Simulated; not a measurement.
## Simulated STM of Pd(110)-(1x2)-Co surface alloy

Aim: Tersoff-Hamann images and vacuum spectra of Pd(110)-(1x2)-Co surface alloy.

Method: plane-wave DFT, PBE, built-in PAW, in the first sound run; inputs show where later runs differ.

## (1) Starting point

The cell holds 10 atoms: 9 Pd and 1 Co. Its edges and angles: a = 7.780 Å, b = 2.751 Å, c = 22.801 Å, α = 90.0°, β = 90.0°, γ = 90.0°. Vacuum lies along c.

## (2) Relaxation

The structure is relaxed first, because levels and dipoles at a surface follow the positions of the outer atoms.

Contents of input.yaml:

```yaml
crystal:
  lattice:
    - [7.78, 0.0, 0.0]
    - [0.0, 2.7506453788, 0.0]
    - [0.0, 0.0, 22.8012907576]
  atoms:
    - { symbol: Pd, position: [0.0, 0.0, 0.3727859133] }
    - { symbol: Pd, position: [0.5, 0.0, 0.3727859133] }
    - { symbol: Pd, position: [0.25, 0.5, 0.4331036692] }
    - { symbol: Pd, position: [0.75, 0.5, 0.4331036692] }
    - { symbol: Pd, position: [0.0, 0.0, 0.4934214251] }
    - { symbol: Pd, position: [0.5, 0.0, 0.4934214251] }
    - { symbol: Pd, position: [0.25, 0.5, 0.5537391809] }
    - { symbol: Pd, position: [0.75, 0.5, 0.5537391809] }
    - { symbol: Pd, position: [0.0, 0.0, 0.6140569368] }
    - { symbol: Co, position: [0.5, 0.0, 0.6272140867], spin: 2.0 }
magnetization:
  spin_polarized: true
kpoints:
  mp_grid: { grid: [4, 10, 1] }
hamiltonian:
  xc: pbe
scf:
  occupations: { method: fermi_dirac, width: 0.1 }
  convergence: { dr2_threshold: 1.0e-08 }
efield:
  axis: 3
  dipole_correction: true
  ramp_position: 0.97
  ramp_width: 0.06
relax:
  f_tol: 0.015
  max_steps: 90
  constraints: [{ sites: [0, 1, 2, 3] }]
output:
  write_potential: true
  write_density: true
  volumetric_format: npy
```

Command:

```sh
> dft run input.yaml --threads 8 --pin off --max-ram 12288MiB --backend cpu --events-out ev --progress --plain --runs-dir out
```

Numbers of over 12 decimals in the logs are rounded to 6 here.

What it wrote:

```text
Engine: dft, aarch64-unknown-linux-gnu
Pseudopotentials: kind: paw
Pseudopotential: Pd, paw, valence charge 18, recommended cutoff 420 eV (normal), Pd.paw
Pseudopotential: Co, paw, valence charge 17, recommended cutoff 420 eV (normal), Co.paw
Functional definition: PBE
  parameter kappa = 0.804
  parameter beta = 0.066725
  exchange = pbe_x(kappa = kappa, mu = beta*pi^2/3)
  correlation = pbe_c(beta = beta)
Crystal: 10 atoms, lattice volume = 487.948 Å³
Basis set: ecut = 420 eV, 9571 PW (Γ), exchange–correlation on 108×40×320 points (8 copies of the dense FFT grid, shifted against one another)
Bands: 109, of which v1, the nominal top of the filled ones, is band 90 counted from 1 (89 counted from 0)
Symmetry: 4 space group operations
k-points: 18 of 40
Non-local potential: Pd, projectors of the file, l = 0: 2, l = 1: 2, l = 2: 2, l = 3: 1
Non-local potential: Co, projectors of the file, l = 0: 3, l = 1: 2, l = 2: 3, l = 3: 1
PAW form: soft (Blöchl's): semilocal exchange-correlation on the pseudo side does not see the compensation charge
PAW one-centre angular grid: Pd, 590 points (default); XC on 64 Gauss nodes
PAW one-centre angular grid: Co, 590 points (default); XC on 64 Gauss nodes
Initial density: superposition of atomic densities (neutral atoms: chi_scale 0, normalization atom)
Starting moments: Σ|m| = 2 μB on 1 of 10 sites
Initial wavefunctions: pseudopotential atomic-orbital guess
Functional: x = pbe(κ = 0.804, μ = 0.219515), c = pbe(β = 0.066725)
SCF iter   1: F=—  HF=-67885.229772 eV  |F-HF|=—  |Δ(HF+E_count)|=         —  Δρ=5.83e-2 (↑5.11e-2 ↓5.83e-2)  dr2=1.11e2  dr2_m=2.10e-1  M=1.671 μB ∫|m|=1.846 μB  β_m=1.00  ethr=3.10e-3  p=-0.000 e·Å  D=-6.01e-7 V/Å  ΔV_dip=0.00 eV  dr2_dipole=7.35e0  V_vac-E_F(+/−)=2.78/2.78 eV  ⟨swp⟩=7.8  Hψ=16442  notcnv=0  defer=44
Mixer restart at iter 1: flushing history
efield: sawtooth ramp at fractional position 0.9700 (set: `efield.ramp_position`, or a place that a band, a saddle search or an elastic batch's reference lends), width 0.0600; the density the first Hamiltonian is built on has a dipole p = -0.000 e·Å; the dipole correction subtracts the counter field D = -6.01e-7 V/Å, which shifts the + side's vacuum level by +0.00 eV against the − side's; the planar-averaged density in the ramp window peaks in size at 1.5e-6 e/Å³
preconditioner: auto → LDOS  [metal: Δε(μ)=0.010 eV  Ē_g=5.540 eV  σ=0.100 eV  W_gap=0.02  n_scr=74 (ndim 8)  ℏωp=16.7 eV  f_vac=0.629  D(μ)=20.77/eV (n_scr^D=168)]
spin=Collinear: LDOS preconditioning applied to the charge; magnetization (m = ρ↑ − ρ↓) channel mixes plain (no charge-response kernel on spin).
SCF iter   2: F=—  HF=-67876.843816 eV  |F-HF|=—  |Δ(HF+E_count)|=    8.39e0  Δρ=3.08e-2 (↑3.08e-2 ↓2.53e-2)  dr2=3.34e1  dr2_m=1.18e-1  M=2.012 μB ∫|m|=2.207 μB  β_m=0.39  ethr=3.10e-3  p=-0.004 e·Å  D=-1.53e-3 V/Å  ΔV_dip=0.03 eV  dr2_dipole=2.04e0  V_vac-E_F(+/−)=3.30/3.27 eV  ⟨swp⟩=2.6  Hψ=7981  notcnv=0  defer=173
density mixer auto → msr1: a metal under ldos (density of states about μ 3.01 of a free-electron gas's, 74 screened modes)
SCF iter   3: F=—  HF=-67875.873417 eV  |F-HF|=—  |Δ(HF+E_count)|=   9.70e-1  Δρ=1.58e-2 (↑1.58e-2 ↓1.08e-2)  dr2=2.49e0  dr2_m=5.68e-1  M=2.532 μB ∫|m|=2.701 μB  β_m=0.52  ethr=3.10e-3  p=0.002 e·Å  D=5.58e-4 V/Å  ΔV_dip=-0.01 eV  dr2_dipole=1.70e-2  V_vac-E_F(+/−)=3.88/3.89 eV  ⟨swp⟩=2.4  Hψ=6753  notcnv=0  defer=199
SCF iter   4: F=—  HF=-67876.445737 eV  |F-HF|=—  |Δ(HF+E_count)|=   5.72e-1  Δρ=6.76e-3 (↑5.65e-3 ↓6.76e-3)  dr2=5.02e-1  dr2_m=1.44e-1  M=2.830 μB ∫|m|=2.995 μB  β_m=0.67  ethr=1.39e-3  p=0.012 e·Å  D=4.57e-3 V/Å  ΔV_dip=-0.10 eV  dr2_dipole=2.60e-2  V_vac-E_F(+/−)=4.16/4.26 eV  ⟨swp⟩=2.3  Hψ=4846  notcnv=0  defer=203
SCF iter   5: F=—  HF=-67876.533304 eV  |F-HF|=—  |Δ(HF+E_count)|=   8.76e-2  Δρ=2.74e-3 (↑1.95e-3 ↓2.74e-3)  dr2=1.24e-1  dr2_m=6.53e-3  M=3.035 μB ∫|m|=3.213 μB  β_m=0.67  ethr=2.80e-4  p=0.038 e·Å  D=1.40e-2 V/Å  ΔV_dip=-0.32 eV  dr2_dipole=1.21e-2  V_vac-E_F(+/−)=4.32/4.64 eV  ⟨swp⟩=2.9  Hψ=6099  notcnv=0  defer=212
SCF iter   6: F=—  HF=-67876.548416 eV  |F-HF|=—  |Δ(HF+E_count)|=         —  Δρ=2.28e-3 (↑8.76e-4 ↓2.28e-3)  dr2=3.27e-2  dr2_m=6.85e-3  M=3.079 μB ∫|m|=3.264 μB  β_m=0.67  ethr=6.91e-5  p=0.041 e·Å  D=1.52e-2 V/Å  ΔV_dip=-0.35 eV  dr2_dipole=3.69e-4  V_vac-E_F(+/−)=4.33/4.68 eV  ⟨swp⟩=2.0  Hψ=6049  notcnv=0  defer=212
SCF iter   7: F=—  HF=-67876.563076 eV  |F-HF|=—  |Δ(HF+E_count)|=   1.47e-2  Δρ=1.92e-3 (↑3.72e-4 ↓1.92e-3)  dr2=1.24e-2  dr2_m=4.20e-3  M=3.130 μB ∫|m|=3.321 μB  β_m=0.67  ethr=1.83e-5  p=0.044 e·Å  D=1.63e-2 V/Å  ΔV_dip=-0.37 eV  dr2_dipole=1.18e-4  V_vac-E_F(+/−)=4.35/4.72 eV  ⟨swp⟩=2.0  Hψ=6915  notcnv=0  defer=217
SCF iter   8: F=—  HF=-67876.577099 eV  |F-HF|=—  |Δ(HF+E_count)|=   1.40e-2  Δρ=1.02e-3 (↑8.43e-4 ↓1.02e-3)  dr2=1.90e-2  dr2_m=6.70e-4  M=3.216 μB ∫|m|=3.413 μB  β_m=0.64  ethr=6.93e-6  p=0.048 e·Å  D=1.79e-2 V/Å  ΔV_dip=-0.41 eV  dr2_dipole=1.72e-4  V_vac-E_F(+/−)=4.35/4.76 eV  ⟨swp⟩=2.1  Hψ=7713  notcnv=0  defer=219
SCF iter   9: F=—  HF=-67876.573241 eV  |F-HF|=—  |Δ(HF+E_count)|=   3.86e-3  Δρ=7.11e-4 (↑2.51e-4 ↓7.11e-4)  dr2=2.44e-3  dr2_m=6.34e-4  M=3.273 μB ∫|m|=3.474 μB  β_m=0.66  ethr=6.93e-6  p=0.048 e·Å  D=1.77e-2 V/Å  ΔV_dip=-0.40 eV  dr2_dipole=4.56e-7  V_vac-E_F(+/−)=4.36/4.77 eV  ⟨swp⟩=2.1  Hψ=7460  notcnv=0  defer=218
SCF iter  10: F=—  HF=-67876.573896 eV  |F-HF|=—  |Δ(HF+E_count)|=   6.55e-4  Δρ=3.39e-4 (↑1.42e-4 ↓3.39e-4)  dr2=5.82e-4  dr2_m=1.83e-4  M=3.252 μB ∫|m|=3.451 μB  β_m=0.65  ethr=1.36e-6  p=0.047 e·Å  D=1.73e-2 V/Å  ΔV_dip=-0.40 eV  dr2_dipole=5.03e-5  V_vac-E_F(+/−)=4.35/4.75 eV  ⟨swp⟩=2.1  Hψ=7555  notcnv=0  defer=216
SCF iter  11: F=—  HF=-67876.573985 eV  |F-HF|=—  |Δ(HF+E_count)|=   8.91e-5  Δρ=2.53e-4 (↑1.17e-4 ↓2.53e-4)  dr2=1.51e-4  dr2_m=1.16e-4  M=3.274 μB ∫|m|=3.475 μB  β_m=0.69  ethr=3.25e-7  p=0.046 e·Å  D=1.72e-2 V/Å  ΔV_dip=-0.39 eV  dr2_dipole=1.92e-5  V_vac-E_F(+/−)=4.35/4.74 eV  ⟨swp⟩=2.0  Hψ=6214  notcnv=0  defer=215
SCF iter  12: F=—  HF=-67876.574158 eV  |F-HF|=—  |Δ(HF+E_count)|=   1.73e-4  Δρ=1.33e-4 (↑6.83e-5 ↓1.33e-4)  dr2=5.45e-5  dr2_m=3.45e-5  M=3.321 μB ∫|m|=3.526 μB  β_m=0.80  ethr=8.42e-8  p=0.046 e·Å  D=1.70e-2 V/Å  ΔV_dip=-0.39 eV  dr2_dipole=9.03e-6  V_vac-E_F(+/−)=4.35/4.74 eV  ⟨swp⟩=2.5  Hψ=7387  notcnv=0  defer=216
[...]
spin=Collinear: LDOS preconditioning applied to the charge; magnetization (m = ρ↑ − ρ↓) channel mixes plain (no charge-response kernel on spin).
SCF iter   2: F=—  HF=-67877.550976 eV  |F-HF|=—  |Δ(HF+E_count)|=   3.76e-5  Δρ=8.13e-5 (↑7.43e-5 ↓8.13e-5)  dr2=8.69e-5  dr2_m=1.69e-7  M=4.076 μB ∫|m|=4.343 μB  β_m=0.34  ethr=1.44e-7  p=0.032 e·Å  D=1.20e-2 V/Å  ΔV_dip=-0.27 eV  dr2_dipole=9.49e-6  V_vac-E_F(+/−)=4.48/4.75 eV  ⟨swp⟩=2.0  Hψ=6357  notcnv=0  defer=247
density mixer auto → msr1: a metal under ldos (density of states about μ 2.63 of a free-electron gas's, 74 screened modes)
SCF iter   3: F=—  HF=-67877.550964 eV  |F-HF|=—  |Δ(HF+E_count)|=   1.17e-5  Δρ=5.18e-5 (↑5.18e-5 ↓4.66e-5)  dr2=3.08e-5  dr2_m=1.75e-6  M=4.076 μB ∫|m|=4.342 μB  β_m=0.57  ethr=4.85e-8  p=0.032 e·Å  D=1.20e-2 V/Å  ΔV_dip=-0.27 eV  dr2_dipole=5.19e-6  V_vac-E_F(+/−)=4.48/4.75 eV  ⟨swp⟩=1.5  Hψ=4202  notcnv=0  defer=247
SCF iter   4: F=—  HF=-67877.550965 eV  |F-HF|=—  |Δ(HF+E_count)|=   9.69e-7  Δρ=1.11e-5 (↑1.04e-5 ↓1.11e-5)  dr2=4.33e-6  dr2_m=8.03e-8  M=4.076 μB ∫|m|=4.342 μB  β_m=0.61  ethr=1.72e-8  p=0.032 e·Å  D=1.20e-2 V/Å  ΔV_dip=-0.27 eV  dr2_dipole=7.54e-7  V_vac-E_F(+/−)=4.48/4.75 eV  ⟨swp⟩=2.0  Hψ=5334  notcnv=0  defer=247
SCF iter   5: F=—  HF=-67877.550965 eV  |F-HF|=—  |Δ(HF+E_count)|=   3.06e-7  Δρ=6.09e-6 (↑6.09e-6 ↓5.26e-6)  dr2=7.36e-7  dr2_m=8.32e-8  M=4.076 μB ∫|m|=4.342 μB  β_m=0.59  ethr=2.42e-9  p=0.033 e·Å  D=1.21e-2 V/Å  ΔV_dip=-0.27 eV  dr2_dipole=1.21e-8  V_vac-E_F(+/−)=4.48/4.75 eV  ⟨swp⟩=2.0  Hψ=5651  notcnv=0  defer=247
SCF iter   6: F=—  HF=-67877.550966 eV  |F-HF|=—  |Δ(HF+E_count)|=   3.20e-7  Δρ=2.53e-6 (↑2.28e-6 ↓2.53e-6)  dr2=2.33e-7  dr2_m=9.02e-9  M=4.076 μB ∫|m|=4.342 μB  β_m=0.61  ethr=4.11e-10  p=0.032 e·Å  D=1.20e-2 V/Å  ΔV_dip=-0.27 eV  dr2_dipole=7.81e-9  V_vac-E_F(+/−)=4.48/4.75 eV  ⟨swp⟩=2.0  Hψ=5462  notcnv=0  defer=247
SCF iter   7: F=—  HF=-67877.550966 eV  |F-HF|=—  |Δ(HF+E_count)|=   9.05e-8  Δρ=1.52e-6 (↑1.52e-6 ↓1.52e-6)  dr2=7.73e-8  dr2_m=3.36e-9  M=4.076 μB ∫|m|=4.342 μB  β_m=0.61  ethr=1.30e-10  p=0.032 e·Å  D=1.20e-2 V/Å  ΔV_dip=-0.27 eV  dr2_dipole=2.34e-9  V_vac-E_F(+/−)=4.48/4.75 eV  ⟨swp⟩=1.8  Hψ=4623  notcnv=0  defer=247
SCF iter   8: F=—  HF=-67877.550966 eV  |F-HF|=—  |Δ(HF+E_count)|=   5.50e-8  Δρ=7.51e-7 (↑7.51e-7 ↓7.33e-7)  dr2=7.42e-9  dr2_m=1.65e-9  M=4.076 μB ∫|m|=4.342 μB  β_m=0.71  ethr=4.32e-11  p=0.032 e·Å  D=1.20e-2 V/Å  ΔV_dip=-0.27 eV  dr2_dipole=9.81e-11  V_vac-E_F(+/−)=4.48/4.75 eV  ⟨swp⟩=2.1  Hψ=5604  notcnv=0  defer=247
SCF iter   9: F=—  HF=-67877.550966 eV  |F-HF|=—  |Δ(HF+E_count)|=   3.04e-8  Δρ=4.71e-7 (↑3.16e-7 ↓4.71e-7)  dr2=2.49e-9  dr2_m=4.26e-10  M=4.076 μB ∫|m|=4.342 μB  β_m=0.68  ethr=4.14e-12  p=0.032 e·Å  D=1.20e-2 V/Å  ΔV_dip=-0.27 eV  dr2_dipole=1.00e-11  V_vac-E_F(+/−)=4.48/4.75 eV  ⟨swp⟩=2.1  Hψ=6503  notcnv=0  defer=247
SCF iter  10: F=-67877.550966 eV  HF=-67877.550966 eV  |F-HF|=1.30e-9  |Δ(HF+E_count)|=   3.10e-9  Δρ=6.93e-7 (↑2.13e-7 ↓6.93e-7)  dr2=3.85e-9  dr2_m=7.44e-10  M=4.076 μB ∫|m|=4.342 μB  ethr=1.39e-12  p=0.032 e·Å  D=1.20e-2 V/Å  ΔV_dip=-0.27 eV  dr2_dipole=3.97e-10  V_vac-E_F(+/−)=4.48/4.75 eV  ⟨swp⟩=5.8  Hψ=22439  notcnv=0
SCF 6 converged in 10 iterations: F = -67877.550966 eV  dr2 = 3.85e-9
relax step   6: F+E_penalty+E_count = -67877.55096593 eV  Δ(F+E_penalty+E_count) = -6.519e-5 eV  max|allowed force component| = 1.886e-3 eV/Å  Δτ_max = 0.0041 Å  (10 SCF iters, accepted)
NSCF: frozen V_eff on 18 k-points
the band table was solved once a step of the walk had ended and its energy, with any forces and stress, was formed, with the checks that follow a solve (20656 applications of the Hamiltonian). They found nothing against the state; the energy, forces and stress were not computed again (output.eigenvalues in the input reference)
WARN: The output density's exchange-correlation potential varies sharply where the density is thin. Do not read a vacuum level from v_tot or v_xc, or from such a field of the output density. On a cell that repeats whose density bears no net charge and no dipole along the vacuum's axis use v_es (v_loc + v_h of the components); under efield.dipole_correction with no amplitude use v_es + v_field, which holds any externa [...]
SCF converged after 10 iterations
Magnetization: 4.0761 μB (91.5380 up, 87.4620 down)
Absolute magnetization: 4.3427 μB (∫|ρ↑−ρ↓|, with the PAW one-centre terms)
Spin contamination: 0.3538 ħ² per cell (⟨S²⟩ above its minimum at these occupations)
Per-site moments (μB) at R_I (Å): [(0.143204, 1.134641), (0.132147, 1.134641), (0.154698, 1.134641), (0.154698, 1.134641), (0.169953, 1.124266), (0.283422, 1.040360), (0.325278, 1.040026), (0.325278, 1.040026), (0.209803, 1.122378), (2.193565, 1.040026)]
Free energy (F): -67877.550966 eV
Harris-Foulkes:  -67877.550966 eV  (|F-HF|=1.30e-9)
Internal energy: -67876.994706 eV  (E = F + TS)
E sigma→0 (E₀):  -67877.272836 eV
Entropy (-TS):   -0.556260 eV (-55.626 meV/atom)
Fermi energy:    2.576953 eV
Dipole field:    D = 0.012026 V/Å  (p = 0.032429 e·Å, saw-weighted, corrected)
Work function:   Φ+ = 4.4801 eV   Φ− = 4.7543 eV
Levels:          The Fermi level and band energies are counted from a zero that moves with the ramp; work functions are not
--- Per-component energies (eV) ---
  E_band       = -4499.181110
  E_kinetic    = 5069.212622
  E_local      = -272644.733200  (includes V_loc(G=0)·N_el)
  E_nonlocal   = 2419.057014
  E_hartree    = 133109.077436
  E_xc         = -1667.925290
  E_vxc        = -2096.864398  (∫ρ·V_xc dr)
  E_paw        = -35273.939667  (= ΣΔE_a)
  E_vpaw       = -3464.303087  (= ΣTr[D̂ρ^β])
  E_aug_tail   = 0.002029  (compensation charges beyond the density's cutoff)
  E_efield     = 0.000195  (sawtooth field / dipole correction)
  E_vefield    = 0.297585  (∫n·V_field dr)
  E_ewald      = 101112.254156
  E_smearing   = -0.556260  (= −TS)
  E_closure    = 0.000000  (closes the sum)
  Σ components = -67877.550966   (vs F -67877.550966, Δ=0.00e0)
--- Forces (eV/Å), atoms counted from 1 ---
  atom   1  Pd     0.00000000     0.00000000     0.37338446
  atom   2  Pd     0.00000000     0.00000000     0.15829613
  atom   3  Pd    -0.08058727     0.00000000    -0.26697634
  atom   4  Pd     0.08058727     0.00000000    -0.26697634
  atom   5  Pd     0.00000000     0.00000000     0.00071169
  atom   6  Pd     0.00000000     0.00000000     0.00188587
  atom   7  Pd     0.00028780     0.00000000     0.00014852
  atom   8  Pd    -0.00028780     0.00000000     0.00014852
  atom   9  Pd     0.00000000     0.00000000     0.00068235
  atom  10  Co     0.00000000     0.00000000    -0.00128012
  max |Σ_I F_I| component: 2.47e-5 eV/Å
--- Band table (eV; the first three rows and the last of 36) ---
  k-point 0 ↑: bands = [... 86 lower, 2.0122, 2.0422, 2.1284, 2.2930, 2.3292, 2.4273, 2.4620, 2.5923, ... 15 higher]
  k-point 1 ↑: bands = [... 86 lower, 1.9171, 1.9973, 2.0110, 2.1858, 2.3210, 2.3264, 2.3715, 2.5479, ... 15 higher]
  k-point 2 ↑: bands = [... 86 lower, 1.7949, 1.8548, 1.9941, 2.1321, 2.2883, 2.5867, 2.7423, 3.0159, ... 15 higher]
  k-point 17 ↓: bands = [... 86 lower, 2.8458, 2.8850, 2.8903, 3.1732, 4.7248, 5.0328, 5.0430, 5.2148, ... 15 higher]
--- Relaxed structure (6 steps of the walk, 6 accepted, 0 SCFs on fresh bases) ---
  F+E_penalty+E_count = -67877.55096593 eV   max|allowed force component| = 1.886e-3 eV/Å
  atoms:
    - { symbol: Pd, position: [0.0, 0.0, 0.3727859133] }
    - { symbol: Pd, position: [0.5, 0.0, 0.3727859133] }
    - { symbol: Pd, position: [0.25, 0.5, 0.4331036692] }
    - { symbol: Pd, position: [0.75, 0.5, 0.4331036692] }
    - { symbol: Pd, position: [0.0, 0.0, 0.495835] }
    - { symbol: Pd, position: [0.5, 0.0, 0.493846] }
    - { symbol: Pd, position: [0.258340, 0.5, 0.562153] }
    - { symbol: Pd, position: [0.741660, 0.5, 0.562153] }
    - { symbol: Pd, position: [0.0, 0.0, 0.615367] }
    - { symbol: Co, position: [0.5, 0.0, 0.604458] }
```

Wall time 4.2 min (8 threads of Arm Neoverse V2, shared host); peak memory 2.8 GiB; 33 min of CPU time.

Step by step:

```
step  energy less that of the first step (eV)  largest force component (eV/Å)
   1                                   0.0000                          1.8185
   2                                  -0.6326                          1.4620
   3                                  -0.9335                          0.5333
   4                                  -0.9750                          0.1033
   5                                  -0.9767                          0.0157
   6                                  -0.9767                          0.0019
```

The run keeps the 4 symmetry operations that it works with, so distortions that break them were not tested.

The atoms that moved most (Å):

| atom | dx | dy | dz | length |
| --- | --- | --- | --- | --- |
| Co10 | 0.000 | 0.000 | -0.519 | 0.519 |
| Pd8 | -0.065 | 0.000 | 0.192 | 0.203 |
| Pd7 | 0.065 | 0.000 | 0.192 | 0.203 |
| Pd5 | 0.000 | 0.000 | 0.055 | 0.055 |
| Pd9 | 0.000 | 0.000 | 0.030 | 0.030 |
| Pd6 | 0.000 | 0.000 | 0.010 | 0.010 |

Numbers from this step:

* energy at zero smearing: -67877.2728 eV
* total moment: 4.076 μB
* work function, upper face: 4.480 eV
* work function, lower face: 4.754 eV
* dipole along the normal: 0.03243 e·Å
* step between the vacuum levels: -0.2742 eV

Site moment by atom:

```
atom  site moment (μB)
 Pd1              0.14
 Pd2              0.13
 Pd3              0.15
 Pd4              0.15
 Pd5              0.17
 Pd6              0.28
 Pd7              0.33
 Pd8              0.33
 Pd9              0.21
Co10              2.19
```

The relaxation took 6 steps and lowered the energy by 0.98 eV; the largest force on the free atoms ends at 0.0019 eV/Å.

The work function of the upper face is 4.48 eV.

[end of part 1 of 4]

[Logs are printed without paths, hosts, clocks, repeated set-up lines and the standing remarks that a program may print on its own settings, such as how far it seeks lower states.]

[Hosts, paths, dates, database ids (printed as entryN), source tags and the programs' standing remarks are cut or masked in the printed files.]
